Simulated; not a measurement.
```xyz
3
Lattice="2.645 0.000 0.000 -1.322 2.291 0.000 0.000 0.000 32.576" Properties=species:S:1:pos:R:3 subject="Phonon-limited resistivity of Ir-Rh-Ir stack of (111) layers" method="DFT PBEsol, scalar-relativistic, plane waves, PAW; PAW set soft_1" program="unnamed code" settings_of_one_run="cutoff 420 eV, 12×12×1 k-mesh, Methfessel-Paxton occupations, smearing width 0.2 eV, 24×24×1 scattering mesh, 3×3×1 q-mesh, PAW set soft 1" cost="8 runs, 25 min in all on 4 threads of Arm Neoverse V2, shared host (the runs of this entry)" notes="Values taken over the cell’s volume include its vacuum. The program’s warnings: symmetry narrowed by fft grid. No spin–orbit coupling, which matters for Ir. The structure is a hand-built model. In the run quoted no mode is imaginary at the wavevectors of the 3×3×1 mesh; wavevectors off that mesh are interpolated. Only scattering by harmonic phonons counts; impurities, grain boundaries and thermal expansion are left out. The structure was built by hand as an ordered model, and its stability against other phases was not tested." run="PBEsol, q 3×3×1, k 12×12×1, scattering 24×24×1" coupling_constant_lambda="0.537" log_mean_phonon_energy_omega_log="16.1 meV" states_at_the_fermi_level="2.45 states/eV/spin/cell" sheet_resistance_at_300_k="115 Ω per square" change_between_its_two_finest_scattering_meshes="λ 8 %" time_of_that_run="8.3 min"
Ir    0.000    0.000    5.525
Rh    0.000    1.527    7.694
Ir    1.322    0.764    9.863
```

[Logs are printed without paths, hosts, clocks, repeated set-up lines and the standing remarks that a program may print on its own settings, such as how far it seeks lower states.]

[Hosts, paths, dates, database ids (printed as entryN), source tags and the programs' standing remarks are cut or masked in the printed files.]
